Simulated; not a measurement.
# Straining Cs2HgSe2 (Pbam): density functionals against G0W0, part 3 of 4

Does the cheap functional get the change of gap under strain right for Cs2HgSe2 (Pbam)?

A semilocal functional, HSE06 and G0W0, plane waves, PAW. Known limits of the many-body steps: not at the basis limit; no spin-orbit coupling; coarse k mesh.

So far. Step 9 (Hydrostatic +2.0 %: HSE06): The gap stands +0.87 eV against PBE. Step 11 (Hydrostatic +2.0 %: PBE): The gap is 1.850 eV, as in the run before at this level.

### 12. Hydrostatic +2.0 %: G0W0

This step: G0W0 on PBE, plane waves, PAW; PAW set soft_1.

Input file input.yaml:

```yaml
crystal:
  lattice:
    - [8.348598, 0.0, 0.0]
    - [0.0, 10.536804, 0.0]
    - [0.0, 0.0, 4.805424]
  atoms:
    - { symbol: Cs, position: [0.3891974323, 0.8335326195, 0.5] }
    - { symbol: Cs, position: [0.6108025677, 0.1664673805, 0.5] }
    - { symbol: Cs, position: [0.8891974323, 0.6664673805, 0.5] }
    - { symbol: Cs, position: [0.1108025677, 0.3335326195, 0.5] }
    - { symbol: Hg, position: [0.5, 0.5, 0.0] }
    - { symbol: Hg, position: [0.0, 0.0, 0.0] }
    - { symbol: Se, position: [0.2311173824, 0.594299264, 0.0] }
    - { symbol: Se, position: [0.7688826176, 0.405700736, 0.0] }
    - { symbol: Se, position: [0.7311173824, 0.905700736, 0.0] }
    - { symbol: Se, position: [0.2688826176, 0.094299264, 0.0] }
kpoints:
  mp_grid: { grid: [2, 2, 4] }
hamiltonian:
  xc: pbe
  pseudopotentials: { kind: paw, paw: { folder: soft_1 } }
scf:
  occupations: { method: fixed }
gw:
  n_empty_bands: 1043
  ecut_chi: 110.0
  qp_bands: [v3, c3]
  qp_kpoints: band_edges
  screening: { model: contour_deformation }
```

Started as:

```bash
$ dft run input.yaml --threads 2 --pin off --max-ram 92160MiB --backend cuda --events-out ev --progress --plain --runs-dir out --devices 1 --max-vram 13GiB
```

Numbers of over 12 decimals in the logs are rounded to 6 here.

The program printed:

```text
GPUs: using 1 of 1 available (devices: 1).
[...]
GPU FFT provider: cuFFT
GPU libraries: cuBLAS 13.8.2, cuFFT 12.4.0, cuSOLVER 12.3.4
Crystal: 10 atoms, lattice volume = 422.721 Å³
Basis set: ecut = 420 eV, 8205 PW (Γ)
Bands: 84, of which v1, the nominal top of the filled ones, is band 70 counted from 1 (69 counted from 0)
Symmetry: 8 space group operations
[...]
k-points: 12 of 16
[...]
1    69      4.3301   -17.0362     2.0538   -13.9723  0.7454     3.2899     3.3200  root
[...]
11    70      4.5286   -17.3923     2.0050   -14.3968  0.7470     3.5111     3.5380  root
    11    71      7.0736    -4.8327    -2.9966    -8.1001  0.8105     7.3456     7.3445  root
    11    72      7.0736    -4.8327    -2.9966    -8.1001  0.8105     7.3456     7.3445  root
    11    73      7.6079   -10.3326    -3.2997   -14.3304  0.7829     8.3155     8.3059  root
[key lines of the parts left out:]
SCF converged after 10 iterations
Free energy (F): -72200.087637 eV
Fermi energy:    4.628005 eV
```

Run time: 4.9 min. Hardware: 1 × NVIDIA H100 80GB HBM3 (shared by 6 runs) with 2 threads of AMD EPYC 7R13 (Zen 3), shared host; peak memory 5.6 GiB.

Numbers from this step:

| Quantity | Value |
| --- | --- |
| bands summed | 1113 |
| RPA ε∞ on this mesh (eigenvalues) | 3.189, 3.478, 4.420 |
| plane waves in the screening matrix | 1097 |
| G0W0 gap on the mesh | 3.308 eV |
| k of the valence top | -0.5, 0, 0 |
| k of the conduction bottom | 0, 0, 0 |
| starting gap on the mesh | 1.853 eV |
| least direct G0W0 gap on the computed points | 3.335 eV |

Against the run with 2×2×4 mesh, 1043 empty bands, screening to 110 eV, PAW set soft_1 files, the gap moves by +0.000 eV.

### 13. Hydrostatic +2.0 %: HSE06

This step: DFT, HSE06, plane waves, PAW; PAW set soft_1.

Edit input.yaml of step 12 so:

```diff
@@ -18,4 +18,16 @@
   mp_grid: { grid: [2, 2, 4] }
+  band_path:
+    path:
+      - [0.0, 0.0, 0.0]
+      - [0.5, 0.0, 0.0]
+      - [0.5, 0.5, 0.0]
+      - [0.0, 0.5, 0.0]
+      - [0.0, 0.0, 0.5]
+      - [0.5, 0.0, 0.5]
+      - [0.5, 0.5, 0.5]
+      - [0.0, 0.5, 0.5]
+      - [0.4, 0.0, 0.0]
+    npoints: 1
 hamiltonian:
-  xc: pbe
+  xc: hse06
   pseudopotentials: { kind: paw, paw: { folder: soft_1 } }
@@ -23,7 +35,8 @@
   occupations: { method: fixed }
-gw:
-  n_empty_bands: 1043
-  ecut_chi: 110.0
-  qp_bands: [v3, c3]
-  qp_kpoints: band_edges
-  screening: { model: contour_deformation }
+  n_extra_bands: 7
+output:
+  eigenvalues: true
+  write_density: true
+  write_potential: true
+  elf: true
+  volumetric_format: npy
```

The program printed:

```text
[...]
GPUs: using 1 of 1 available (devices: 1).
[...]
GPU FFT provider: cuFFT
GPU libraries: cuBLAS 13.8.2, cuFFT 12.4.0, cuSOLVER 12.3.4
Crystal: 10 atoms, lattice volume = 422.721 Å³
Basis set: ecut = 420 eV, 8205 PW (Γ)
Bands: 77, of which v1, the nominal top of the filled ones, is band 70 counted from 1 (69 counted from 0)
Symmetry: 8 space group operations
[...]
k-points: 12 of 16
[...]
E sigma→0 (E₀):  -72232.684165 eV
Fermi energy:    4.015222 eV
[...]
--- Band table (eV; the first three rows and the last of 12) ---
  k-point 0: bands = [... 66 lower, 3.6693, 3.8093, 3.9795, 3.9907, 6.7425, 7.7314, 7.9376, 8.5163, ... 3 higher]
  k-point 1: bands = [... 66 lower, 3.4741, 3.5619, 3.6942, 3.6957, 7.1686, 7.7140, 7.8412, 8.5697, ... 3 higher]
  k-point 2: bands = [... 66 lower, 3.3522, 3.4362, 3.4428, 3.6884, 7.6314, 7.6397, 7.6630, 7.8650, ... 3 higher]
  k-point 11: bands = [... 66 lower, 3.3273, 3.3273, 3.9073, 3.9073, 7.2481, 7.2481, 8.0060, 8.0060, ... 3 higher]
[key lines of the parts left out:]
Free energy (F): -72232.684165 eV
```

Wall time 1.9 min (1 × NVIDIA H100 80GB HBM3 (shared by 6 runs) with 2 threads); peak memory 1.9 GiB.

This step gave:

* gap: 2.725 eV
* valence top at: k = (0.400, 0.000, 0.000)
* conduction bottom at: Γ
* least direct gap: 2.752 eV

The gap stands +0.87 eV against PBE.

### 14. Uniaxial along z +0.5 %: relaxing the ions

This step: DFT, PBE, plane waves, PAW; PAW set soft_1.

The cell differs from the one that the last finished run ended in (a 8.349 → 8.185 Å, b 10.537 → 10.330 Å, c 4.805 → 4.735 Å).

Input file input.yaml:

```yaml
crystal:
  lattice:
    - [8.1849, 0.0, 0.0]
    - [0.0, 10.3302, 0.0]
    - [0.0, 0.0, 4.734756]
  atoms:
    - { symbol: Cs, position: [0.3901365405, 0.8329788417, 0.5] }
    - { symbol: Cs, position: [0.6098634595, 0.1670211583, 0.5] }
    - { symbol: Cs, position: [0.8901365405, 0.6670211583, 0.5] }
    - { symbol: Cs, position: [0.1098634595, 0.3329788417, 0.5] }
    - { symbol: Hg, position: [0.5, 0.5, 0.0] }
    - { symbol: Hg, position: [0.0, 0.0, 0.0] }
    - { symbol: Se, position: [0.2263757857, 0.5956459031, 0.0] }
    - { symbol: Se, position: [0.7736242143, 0.4043540969, 0.0] }
    - { symbol: Se, position: [0.7263757857, 0.9043540969, 0.0] }
    - { symbol: Se, position: [0.2736242143, 0.0956459031, 0.0] }
kpoints:
  mp_grid: { grid: [4, 2, 4] }
hamiltonian:
  xc: pbe
  pseudopotentials: { kind: paw, paw: { folder: soft_1 } }
scf:
  occupations: { method: fermi_dirac, width: 0.02 }
relax:
  f_tol: 0.01
output:
  write_density: true
  write_potential: true
  elf: true
  volumetric_format: npy
```

The program printed:

```text
GPUs: using 1 of 1 available (devices: 1).
[...]
GPU FFT provider: cuFFT
GPU libraries: cuBLAS 13.8.2, cuFFT 12.4.0, cuSOLVER 12.3.4
Crystal: 10 atoms, lattice volume = 400.331 Å³
Basis set: ecut = 420 eV, 7795 PW (Γ), exchange–correlation on 120×144×64 points (8 copies of the dense FFT grid, shifted against one another)
Bands: 84, of which v1, the nominal top of the filled ones, is band 70 counted from 1 (69 counted from 0)
[...]
- { symbol: Cs, position: [0.6098634595, 0.1670211583, 0.500000] }
    - { symbol: Cs, position: [0.8901365405, 0.6670211583, 0.500000] }
    - { symbol: Cs, position: [0.1098634595, 0.3329788417, 0.500000] }
    - { symbol: Hg, position: [0.5, 0.5, 0.0] }
    - { symbol: Hg, position: [0.0, 0.0, 0.0] }
    - { symbol: Se, position: [0.226376, 0.5956459031, 0.0] }
    - { symbol: Se, position: [0.773624, 0.4043540969, 0.0] }
    - { symbol: Se, position: [0.7263757857, 0.9043540969, 0.0] }
    - { symbol: Se, position: [0.2736242143, 0.0956459031, 0.0] }
[key lines of the parts left out:]
SCF converged after 3 iterations
Free energy (F): -72199.978418 eV
Fermi energy:    6.070684 eV
```

It took 17 s on 1 × NVIDIA H100 80GB HBM3 (shared by 6 runs) with 2 threads; peak memory 1.3 GiB.

Hardly anything moved in the relaxation; the energy changed by under 0.2 meV an atom.

### 15. Uniaxial along z +0.5 %: PBE

input.yaml, the sections that differ from step 14:

```yaml
kpoints:
  mp_grid: { grid: [4, 2, 6] }
  band_path:
    path:
      - [0.0, 0.0, 0.0]
      - [0.5, 0.0, 0.0]
      - [0.5, 0.5, 0.0]
      - [0.0, 0.5, 0.0]
      - [0.0, 0.0, 0.5]
      - [0.5, 0.0, 0.5]
      - [0.5, 0.5, 0.5]
      - [0.0, 0.5, 0.5]
      - [0.4, 0.0, 0.0]
    npoints: 1
scf:
  occupations: { method: fermi_dirac, width: 0.02 }
  n_extra_bands: 7
output:
  eigenvalues: true
  forces: true
  stress: true
# crystal, hamiltonian: as in step 14
# relax: removed
```

The program printed:

```text
[...]
GPUs: using 1 of 1 available (devices: 1).
[...]
GPU FFT provider: cuFFT
GPU libraries: cuBLAS 13.8.2, cuFFT 12.4.0, cuSOLVER 12.3.4
Crystal: 10 atoms, lattice volume = 400.331 Å³
Basis set: ecut = 420 eV, 7795 PW (Γ), exchange–correlation on 120×144×64 points (8 copies of the dense FFT grid, shifted against one another)
[...]
k-point 0: bands = [... 66 lower, 4.7997, 4.9100, 5.0318, 5.0691, 7.0101, 7.9791, 8.0767, 8.8016, ... 3 higher]
  k-point 1: bands = [... 66 lower, 4.6820, 4.7651, 4.9045, 4.9173, 7.2220, 7.9528, 8.0537, 8.8903, ... 3 higher]
  k-point 2: bands = [... 66 lower, 4.5478, 4.6479, 4.6563, 4.6807, 7.5455, 7.8579, 8.0968, 8.3744, ... 3 higher]
  k-point 23: bands = [... 66 lower, 4.4358, 4.4358, 5.0259, 5.0259, 7.4857, 7.4857, 8.1200, 8.1200, ... 3 higher]
[key lines of the parts left out:]
SCF converged after 10 iterations
Free energy (F): -72199.979877 eV
Fermi energy:    6.070919 eV
P = ⅓ Tr σ = 1.1859 GPa (11.859 kbar)
```

Elapsed: 16 s, on 1 × NVIDIA H100 80GB HBM3 (shared by 6 runs) with 2 threads; peak memory 1.1 GiB; 21 s of CPU time.

This step gave:

- pressure: 1.186 GPa
- gap: 1.913 eV
- valence top at: k = (0.400, 0.000, 0.000)
- conduction bottom at: Γ
- least direct gap: 1.941 eV

The gap is indirect, with the least direct gap 0.03 eV higher.

### 16. Uniaxial along z +0.5 %: G0W0

This step: G0W0 on PBE, plane waves, PAW; PAW set soft_1.

input.yaml, the sections that differ from step 15:

```yaml
kpoints:
  mp_grid: { grid: [2, 2, 4] }
scf:
  occupations: { method: fixed }
gw:
  n_empty_bands: 1043
  ecut_chi: 110.0
  qp_bands: [v3, c3]
  qp_kpoints: band_edges
  screening: { model: contour_deformation }
# crystal, hamiltonian: as in step 15
# output: removed
```

The program printed:

```text
GPUs: using 1 of 1 available (devices: 1).
[...]
GPU FFT provider: cuFFT
GPU libraries: cuBLAS 13.8.2, cuFFT 12.4.0, cuSOLVER 12.3.4
Crystal: 10 atoms, lattice volume = 400.331 Å³
Basis set: ecut = 420 eV, 7795 PW (Γ)
Bands: 84, of which v1, the nominal top of the filled ones, is band 70 counted from 1 (69 counted from 0)
Symmetry: 8 space group operations
[...]
k-points: 12 of 16
[...]
1    69      4.7810   -17.1537     2.0690   -14.0919  0.7468     3.7599     3.7883  root
[...]
11    70      5.0255   -17.5150     2.0079   -14.5367  0.7490     4.0302     4.0551  root
    11    71      7.4859    -5.0055    -3.0536    -8.3028  0.8100     7.7304     7.7296  root
    11    72      7.4859    -5.0055    -3.0536    -8.3028  0.8100     7.7304     7.7296  root
    11    73      8.1201   -10.5216    -3.3634   -14.5571  0.7829     8.8008     8.7921  root
[key lines of the parts left out:]
SCF converged after 10 iterations
Free energy (F): -72199.981524 eV
Fermi energy:    5.090170 eV
```

Elapsed: 2.1 min, on 1 × NVIDIA H100 80GB HBM3 (shared by 6 runs) with 2 threads; peak memory 5.4 GiB.

Numbers from this step:

```
bands summed                                 : 1113
RPA ε∞ on this mesh (eigenvalues)            : 3.327, 3.645, 4.674
plane waves in the screening matrix          : 1021
G0W0 gap on the mesh                         : 3.353 eV
k of the valence top                         : -0.5, 0, 0
k of the conduction bottom                   : 0, 0, 0
starting gap on the mesh                     : 1.920 eV
least direct G0W0 gap on the computed points : 3.382 eV
```

The gap on the mesh goes from 1.92 eV to 3.35 eV, a correction of +1.43 eV. Between the two edge states, bare exchange in place of the xc potential would open the gap by 6.39 eV, and correlation takes back 4.95 eV.

### 17. Uniaxial along z +0.5 %: HSE06

This step: DFT, HSE06, plane waves, PAW; PAW set soft_1.

Edit input.yaml of step 16 so:

```diff
@@ -18,4 +18,16 @@
   mp_grid: { grid: [2, 2, 4] }
+  band_path:
+    path:
+      - [0.0, 0.0, 0.0]
+      - [0.5, 0.0, 0.0]
+      - [0.5, 0.5, 0.0]
+      - [0.0, 0.5, 0.0]
+      - [0.0, 0.0, 0.5]
+      - [0.5, 0.0, 0.5]
+      - [0.5, 0.5, 0.5]
+      - [0.0, 0.5, 0.5]
+      - [0.4, 0.0, 0.0]
+    npoints: 1
 hamiltonian:
-  xc: pbe
+  xc: hse06
   pseudopotentials: { kind: paw, paw: { folder: soft_1 } }
@@ -23,7 +35,4 @@
   occupations: { method: fixed }
-gw:
-  n_empty_bands: 1043
-  ecut_chi: 110.0
-  qp_bands: [v3, c3]
-  qp_kpoints: band_edges
-  screening: { model: contour_deformation }
+  n_extra_bands: 7
+output:
+  eigenvalues: true
```

The program printed:

```text
[...]
GPUs: using 1 of 1 available (devices: 1).
[...]
GPU FFT provider: cuFFT
GPU libraries: cuBLAS 13.8.2, cuFFT 12.4.0, cuSOLVER 12.3.4
Crystal: 10 atoms, lattice volume = 400.331 Å³
Basis set: ecut = 420 eV, 7795 PW (Γ)
Bands: 77, of which v1, the nominal top of the filled ones, is band 70 counted from 1 (69 counted from 0)
Symmetry: 8 space group operations
[...]
k-points: 12 of 16
[...]
E sigma→0 (E₀):  -72232.610335 eV
Fermi energy:    4.474444 eV
[...]
--- Band table (eV; the first three rows and the last of 12) ---
  k-point 0: bands = [... 66 lower, 4.1603, 4.2711, 4.4131, 4.4478, 7.2772, 8.1918, 8.4568, 9.0791, ... 3 higher]
  k-point 1: bands = [... 66 lower, 3.9743, 3.9843, 4.1409, 4.1523, 7.6759, 8.1868, 8.3014, 9.0436, ... 3 higher]
  k-point 2: bands = [... 66 lower, 3.8358, 3.8730, 3.9069, 4.1452, 8.0542, 8.0977, 8.1766, 8.3102, ... 3 higher]
  k-point 11: bands = [... 66 lower, 3.7705, 3.7705, 4.4030, 4.4030, 7.6582, 7.6582, 8.5208, 8.5208, ... 3 higher]
[key lines of the parts left out:]
Free energy (F): -72232.610335 eV
```

It took 70 s on 1 × NVIDIA H100 80GB HBM3 (shared by 6 runs) with 2 threads; peak memory 1.9 GiB.

This step gave:

* gap: 2.796 eV
* valence top at: k = (0.400, 0.000, 0.000)
* conduction bottom at: Γ
* least direct gap: 2.829 eV

The gap stands +0.88 eV against PBE.

### 18. Biaxial in xy +1.0 %: relaxing the ions

This step: DFT, PBE, plane waves, PAW; PAW set soft_1.

The cell differs from the one that the last finished run ended in (a 8.185 → 8.267 Å, b 10.330 → 10.434 Å, c 4.735 → 4.711 Å).

Input file input.yaml:

```yaml
crystal:
  lattice:
    - [8.266749, 0.0, 0.0]
    - [0.0, 10.433502, 0.0]
    - [0.0, 0.0, 4.7112]
  atoms:
    - { symbol: Cs, position: [0.3901365405, 0.8329788417, 0.5] }
    - { symbol: Cs, position: [0.6098634595, 0.1670211583, 0.5] }
    - { symbol: Cs, position: [0.8901365405, 0.6670211583, 0.5] }
    - { symbol: Cs, position: [0.1098634595, 0.3329788417, 0.5] }
    - { symbol: Hg, position: [0.5, 0.5, 0.0] }
    - { symbol: Hg, position: [0.0, 0.0, 0.0] }
    - { symbol: Se, position: [0.2263757857, 0.5956459031, 0.0] }
    - { symbol: Se, position: [0.7736242143, 0.4043540969, 0.0] }
    - { symbol: Se, position: [0.7263757857, 0.9043540969, 0.0] }
    - { symbol: Se, position: [0.2736242143, 0.0956459031, 0.0] }
kpoints:
  mp_grid: { grid: [4, 2, 4] }
hamiltonian:
  xc: pbe
  pseudopotentials: { kind: paw, paw: { folder: soft_1 } }
scf:
  occupations: { method: fermi_dirac, width: 0.02 }
relax:
  f_tol: 0.01
```

The program printed:

```text
GPUs: using 1 of 1 available (devices: 1).
[...]
GPU FFT provider: cuFFT
GPU libraries: cuBLAS 13.8.2, cuFFT 12.4.0, cuSOLVER 12.3.4
Crystal: 10 atoms, lattice volume = 406.346 Å³
Basis set: ecut = 420 eV, 7959 PW (Γ), exchange–correlation on 120×144×64 points (8 copies of the dense FFT grid, shifted against one another)
Bands: 84, of which v1, the nominal top of the filled ones, is band 70 counted from 1 (69 counted from 0)
[...]
atoms:
    - { symbol: Cs, position: [0.390785, 0.833261, 0.5] }
    - { symbol: Cs, position: [0.609215, 0.166739, 0.5] }
    - { symbol: Cs, position: [0.890785, 0.666739, 0.5] }
    - { symbol: Cs, position: [0.109215, 0.333261, 0.5] }
    - { symbol: Hg, position: [0.5, 0.5, 0.0] }
    - { symbol: Hg, position: [0, 0, 0.0] }
    - { symbol: Se, position: [0.228831, 0.594884, 0.0] }
    - { symbol: Se, position: [0.771169, 0.405116, 0.0] }
    - { symbol: Se, position: [0.728831, 0.905116, 0.0] }
    - { symbol: Se, position: [0.271169, 0.094884, 0.0] }
[key lines of the parts left out:]
SCF converged after 3 iterations
Free energy (F): -72200.016567 eV
Fermi energy:    5.940910 eV
```

It took 13 s on 1 × NVIDIA H100 80GB HBM3 (shared by 6 runs) with 2 threads; peak memory 1.1 GiB; 18 s of CPU time.

The steps of the relaxation:

| step | energy less that of the first step (eV) | largest force component (eV/Å) |
| --- | --- | --- |
| 1 | 0.0000 | 0.2100 |
| 2 | -0.0090 | 0.0750 |
| 3 | -0.0102 | 0.0022 |
| 4 | -0.0102 | 0.0022 |
| 5 | -0.0102 | 0.0015 |

The run keeps the 8 symmetry operations that it works with, so distortions that break them were not tested.

The atoms that moved most (Å):

```
atom      dx      dy     dz  length
 Se9   0.020   0.008  0.000   0.022
 Se8  -0.020   0.008  0.000   0.022
Se10  -0.020  -0.008  0.000   0.022
 Se7   0.020  -0.008  0.000   0.022
 Cs3   0.005  -0.003  0.000   0.006
 Cs2  -0.005  -0.003  0.000   0.006
 Cs4  -0.005   0.003  0.000   0.006
 Cs1   0.005   0.003  0.000   0.006
```

### 19. Biaxial in xy +1.0 %: PBE

Input file input.yaml:

```yaml
crystal:
  lattice:
    - [8.266749, 0.0, 0.0]
    - [0.0, 10.433502, 0.0]
    - [0.0, 0.0, 4.7112]
  atoms:
    - { symbol: Cs, position: [0.390785454, 0.8332605013, 0.5] }
    - { symbol: Cs, position: [0.609214546, 0.1667394987, 0.5] }
    - { symbol: Cs, position: [0.890785454, 0.6667394987, 0.5] }
    - { symbol: Cs, position: [0.109214546, 0.3332605013, 0.5] }
    - { symbol: Hg, position: [0.5, 0.5, 0.0] }
    - { symbol: Hg, position: [0.0, 0.0, 0.0] }
    - { symbol: Se, position: [0.2288314309, 0.5948843657, 0.0] }
    - { symbol: Se, position: [0.7711685691, 0.4051156343, 0.0] }
    - { symbol: Se, position: [0.7288314309, 0.9051156343, 0.0] }
    - { symbol: Se, position: [0.2711685691, 0.0948843657, 0.0] }
kpoints:
  mp_grid: { grid: [4, 2, 6] }
  band_path:
    path:
      - [0.0, 0.0, 0.0]
      - [0.5, 0.0, 0.0]
      - [0.5, 0.5, 0.0]
      - [0.0, 0.5, 0.0]
      - [0.0, 0.0, 0.5]
      - [0.5, 0.0, 0.5]
      - [0.5, 0.5, 0.5]
      - [0.0, 0.5, 0.5]
      - [0.4, 0.0, 0.0]
    npoints: 1
hamiltonian:
  xc: pbe
  pseudopotentials: { kind: paw, paw: { folder: soft_1 } }
scf:
  occupations: { method: fermi_dirac, width: 0.02 }
  n_extra_bands: 7
output:
  eigenvalues: true
  forces: true
  stress: true
```

The program printed:

```text
[...]
GPUs: using 1 of 1 available (devices: 1).
[...]
GPU FFT provider: cuFFT
GPU libraries: cuBLAS 13.8.2, cuFFT 12.4.0, cuSOLVER 12.3.4
Crystal: 10 atoms, lattice volume = 406.346 Å³
Basis set: ecut = 420 eV, 7959 PW (Γ), exchange–correlation on 120×144×64 points (8 copies of the dense FFT grid, shifted against one another)
[...]
k-point 0: bands = [... 66 lower, 4.6907, 4.7802, 4.9400, 4.9693, 6.8497, 7.8278, 7.9100, 8.6212, ... 3 higher]
  k-point 1: bands = [... 66 lower, 4.5160, 4.6387, 4.7953, 4.8056, 7.0688, 7.8006, 7.9055, 8.7112, ... 3 higher]
  k-point 2: bands = [... 66 lower, 4.3887, 4.5266, 4.5277, 4.5465, 7.4026, 7.7151, 7.9629, 8.2622, ... 3 higher]
  k-point 23: bands = [... 66 lower, 4.3021, 4.3021, 4.8687, 4.8687, 7.3723, 7.3723, 7.9671, 7.9671, ... 3 higher]
[key lines of the parts left out:]
SCF converged after 10 iterations
Free energy (F): -72200.018205 eV
Fermi energy:    5.940549 eV
P = ⅓ Tr σ = 0.9397 GPa (9.397 kbar)
```

Run time: 10 s. Hardware: 1 × NVIDIA H100 80GB HBM3 (shared by 6 runs) with 2 threads; peak memory 1.1 GiB.

Numbers from this step:

```yaml
pressure: 0.9397 GPa
gap: 1.852 eV
valence_top_at: k = (0.400, 0.000, 0.000)
conduction_bottom_at: Γ
least_direct_gap: 1.880 eV
```

The gap is indirect, with the least direct gap 0.03 eV higher.

(Continued in part 4 of 4.)

[Paths, hosts, dates, memory and timing lines, banners, echoed tables and standing remarks are left out of the program output.]

[Logs are printed without paths, hosts, clocks, repeated set-up lines and the standing remarks that a program may print on its own settings, such as how far it seeks lower states.]

[Runs of the session that timed out or met a known fault of the program may be left out.]

[Cells called generated may have been cut or substituted from an entry of the Crystallography Open Database or the Materials Project.]

[Hosts, paths, dates, database ids (printed as entryN), source tags and the programs' standing remarks are cut or masked in the printed files.]
